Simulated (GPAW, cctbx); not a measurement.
## Bonding in (ZnS)1(ZnSe)1 as X-rays see it

Question: by how much does bonding change the X-ray structure factors of (ZnS)1(ZnSe)1, and what does a routine refinement make of it?

The cell is a (ZnS)1(ZnSe)1 superlattice along [001] of the zinc-blende type, started at the mean lattice constant and relaxed freely, with no substrate. All numbers below are calculated.

**1. Find the equilibrium geometry**

The density hangs on the geometry, so cell and atoms are relaxed first, with the symmetry held. The cutoff is set higher than for the density because stress converges slowly with plane waves.

Settings: GPAW 26.7.0, PBE, 570 eV, 6×6×4 k-points (along the axes of the calculation cell), Fermi–Dirac width 0.05 eV, BFGS to 0.03 eV/Å.

```text
cell
1.0
     3.956262441    0.000000000    0.000000000
     0.000000000    3.956262441    0.000000000
     0.000000000    0.000000000    5.595000000
Zn S Se
2 1 1
Direct
0.500000000 0.000000000 0.750000000
0.000000000 0.500000000 0.250000000
0.000000000 0.000000000 0.000000000
0.500000000 0.500000000 0.500000000
```

```console
$ OMP_NUM_THREADS=1 mpirun -n 4 gpaw python run.py > gpaw.log
```

```text
BFGS:    0      -12.945824        0.680999
BFGS:    1      -12.958176        0.588372
BFGS:    2      -12.994763        0.032914
BFGS:    3      -12.994797        0.029819
cell  3.9555 3.9555 5.5918  90.00 90.00 90.00
volume 87.490 A^3, largest force 0.001 eV/A, largest stress 0.22 GPa
```

After 3 steps the volume has changed by -0.1 % and the energy by -0.049 eV; the largest stress left is 0.22 GPa. It took 40 s on 4 cores of Arm Neoverse V1 (shared host), peak memory 0.85 GiB.

Relaxed structure: P-4m2 (no. 115), a = 3.9555 Å, b = 3.9555 Å, c = 5.5918 Å, α = 90.00°, β = 90.00°, γ = 90.00°.

```csv
atom,mult.,x,y,z
Se1,1,1/2,1/2,1/2
Zn1,2,1/2,0,0.7629
S1,1,0,0,0
```

**2. The all-electron density**

X-rays see the whole electron density, so the PAW density is rebuilt with its core regions. Subtracting spherical free atoms from the same code cancels the cores and leaves the deformation density Δρ, the part due to bonding.

Settings: PBE, 450 eV, 6×6×5 k-points (along the axes of the calculation cell), Fermi–Dirac width 0.05 eV; primitive cell of 4 atoms.

```console
$ OMP_NUM_THREADS=1 mpirun -n 4 gpaw python run.py > gpaw.log
```

```text
|iter:   1|       0s |  -13.557469 | +0.31 |       |
|iter:   2|       1s |  -13.433553 | -1.01 | -1.21 |
|iter:   3|       2s |  -12.957309 | -1.29 | -1.25 |
...
|iter:   8|       5s |  -12.958413c| -5.96 | -3.83 |
|iter:   9|       5s |  -12.958413c| -7.22 | -4.75c|
|iter:  10|       6s |  -12.958413c| -7.98c| -5.12c|
```

```text
grid (40, 40, 56)  electrons 110.000  moved by bonding 0.829 e
deformation density beyond 0.5 A of the nuclei: max 0.129, min -0.079 e/A^3
atom        x       y       z   Voronoi charge  moment
Se1    0.5000  0.5000  0.5000     -0.245       0.00
Zn2    0.5000  0.0000  0.7629      0.266       0.00
Zn3    0.0000  0.5000  0.2371      0.266       0.00
S 4    0.0000  0.0000  0.0000     -0.287       0.00
mean inner potential of superposed free atoms 13.173 V
total magnetic moment 0.000 muB
```

Deformation density in a plane through the shortest contact of the Zn atom at the origin, in 0.01 e/Å³ (clipped at ±99); x from -1.6 to 4.0 Å, y from 2.4 down to -2.4 Å:

```text
  9   .   .  -5  -2   0   0  -1  -1  -1  -1  -1  -1  -1  -1  -1
 10   .   .  -4  -1   0   0  -1  -1  -1  -1  -1  -1  -1  -1  -1
  5   2   7  10   6   2   0  -1  -1  -1   0   0   0   0  -1  -1
  2   5  10  11   6   1  -1  -1   0   0   0   1   2   1   0  -1
  0   2   3   0  -5  -6  -4   0   2   0  -2   0   3   2   0   0
 -1  -2  -4  -6   .  -3  -6   2   8   4  -6   .  -1   0   0   0
 -1  -3  -5  -2   .   .  -8   3  12   9   .   .  -7  -2   0  -1
 -1  -2  -4  -5   .  -3  -6   2   8   6  -2   .   3   2   1   0
 -1  -1  -2  -4  -5  -5  -4   0   3   3   5  11  12   6   1  -1
 -1   0   0  -1  -2  -3  -2  -1   0   2   4   7   6   1  -3  -2
 -1   0   0  -1  -1  -1  -1  -1  -1   0   0  -2  -7  -7  -6  -5
 -1  -1  -1  -1  -1  -1  -1  -1  -1  -1  -3  -5  -3   .   .  -7
 -1  -1  -1  -1  -1  -1  -1  -1  -1  -2  -3  -5  -3   .   .  -7
```

Atoms in or within 0.15 Å of the plane: Zn (3.3, -2.2), Zn (0.0, 0.0), S (2.4, 0.0), S (-0.9, 2.2) Å. Dots mark points within about 0.45 Å of a nucleus; large values next to them are atomic features.

S gains most (-0.29 e) and Zn loses most (+0.27 e), as electronegativity suggests. Such charges fall far short of formal ones, since overlapping free atoms already put density on their neighbours. Along the shortest contact from the Zn atom at the map's origin, Zn–S at 2.38 Å, Δρ is +0.09 e/Å³ at the midpoint and highest, +0.13, 1.48 Å from Zn (points within 0.5 Å of a nucleus left out): a bond charge, the mark of covalency, pulled towards S. At the midpoints of other shortest contacts it is +0.09 (Se–Zn, 2.46 Å) e/Å³. Point values carry grid noise of about 0.01 e/Å³. The run needed 10 iterations, 9.9 s.

**3. Structure factors**

The Fourier components of Δρ, added to those of the free atoms, give the static X-ray structure factors; the Mott–Bethe relation turns them into the Fourier components V of the potential that fast electrons feel.

```text
static structure factors of the conventional cell: F in electrons, V (Mott-Bethe) in volts
   h  k  l      d  |F| table  |F| free   |F| DFT   change   |V| free  |V| DFT  change %
   0  0  1  5.5918    12.836    12.824    12.856    0.032     0.534    0.481     -9.9
   1  0  0  3.9555    16.928    16.924    16.887   -0.037     0.882    0.912      3.5
   1  0  1  3.2292    66.222    66.221    66.342    0.121     6.461    6.372     -1.4
   1  1  0  2.7970    10.536    10.409    10.073   -0.336     0.168    0.030    -82.2
   0  0  2  2.7959     9.882     9.755     9.428   -0.328     0.221    0.087    -60.7
   1  1  1  2.5015    19.772    19.759    19.703   -0.057     1.013    1.032      1.8
   1  0  2  2.2831    17.315    17.294    17.239   -0.055     0.881    0.897      1.8
   2  0  0  1.9777    79.547    79.295    79.146   -0.149     6.292    6.323      0.5
   1  1  2  1.9774    78.955    78.707    78.561   -0.146     6.249    6.279      0.5
   2  0  1  1.8646    11.255    11.244    11.242   -0.002     0.347    0.347      0.1
   0  0  3  1.8639    25.287    25.186    25.165   -0.022     1.317    1.321      0.3
   2  1  0  1.7690    14.550    14.510    14.501   -0.009     0.572    0.574      0.3
   2  1  1  1.6866    52.769    52.540    52.361   -0.179     3.797    3.825      0.7
   1  0  3  1.6861    51.910    51.690    51.510   -0.179     3.744    3.772      0.7
```

The largest X-ray change is -0.34 e on 110, 3.2 % of |F|. For electrons V goes as (Z − F)/g², so a change of F counts against Z − F, which is small at low angle and wherever the atoms' terms cancel: |V| of 110 moves by -82.2 % (0.17 to 0.03 V) against -3.2 % in |F|. These compare absolute values; so weak a component may also change sign. The last three rows still change by up to 0.18 e; the table stops while the angles are still low. The tabulated Hartree–Fock atoms differ from the free DFT atoms by up to 0.25 e, so the choice of reference atom matters too.

**4. What a spherical-atom refinement makes of it**

Routine crystallography fits spherical atoms. To see the bias, intensities are simulated from tabulated atoms plus the DFT change ΔF, so that bonding alone can misfit (2934 reflections of the full sphere, merged to the counts below, to 0.5 Å, 1 % proportional noise plus counting noise, assumed isotropic U as listed, Δρ smeared by the mean U) and refined with cctbx over different ranges.

| range | data | R1 | GooF | U Se1 (true 0.0063) | U Zn1 (true 0.0065) | U S1 (true 0.0081) | largest shift (Å) | Δρ max, min (e/Å³) |
| --- | --- | --- | --- | --- | --- | --- | --- | --- |
| all data | 441 | 0.0044 | 0.99 | 0.0063 | 0.0065 | 0.0081 | 0.0001 | 0.24, -0.17 |
| low resolution, d > 0.84 | 107 | 0.0034 | 1.09 | 0.0062 | 0.0064 | 0.0081 | 0.0001 | 0.13, -0.07 |
| high order, d < 0.75 | 300 | 0.0050 | 0.94 | 0.0063 | 0.0065 | 0.0081 | 0.0001 | 0.17, -0.17 |
| occupancies free, d > 0.7 | 169 | 0.0035 | 1.04 | 0.0064 | 0.0064 | 0.0081 | 0.0001 | 0.12, -0.11 |

With all data GooF is 0.99, so at this noise the bonding hardly shows; the top residual peak lies 1.62 Å from Zn and 1.98 Å from Se. No U is off by more than 3 s.u. at low resolution. With Se1 held at 1 and the scale free, the other occupancies refine to Zn1 0.998(0.001) and S1 0.999(0.002), within three s.u. of full.

**5. Answer**

Bonding moves 0.83 e in the primitive cell of (ZnS)1(ZnSe)1 and changes the structure factors of the conventional cell in the table above by at most 0.34 e (110, 3.2 %), and among reflections above 2 % of the strongest by up to 3.4 % (002). The shortest bond, Zn–S, has Δρ = +0.09 e/Å³ at its midpoint, a covalent bond charge. With all data GooF is 0.99, so at this noise the bonding hardly shows. Limits: static density, frozen cores, no spin–orbit coupling.

[Outputs are excerpts: Python notices, other lines and further rows are left out; steps that failed or that the build refused (PBEsol, TPSS) are not shown.]

[Logs are printed without paths, hosts, clocks, repeated set-up lines and the standing remarks that a program may print on its own settings, such as how far it seeks lower states.]
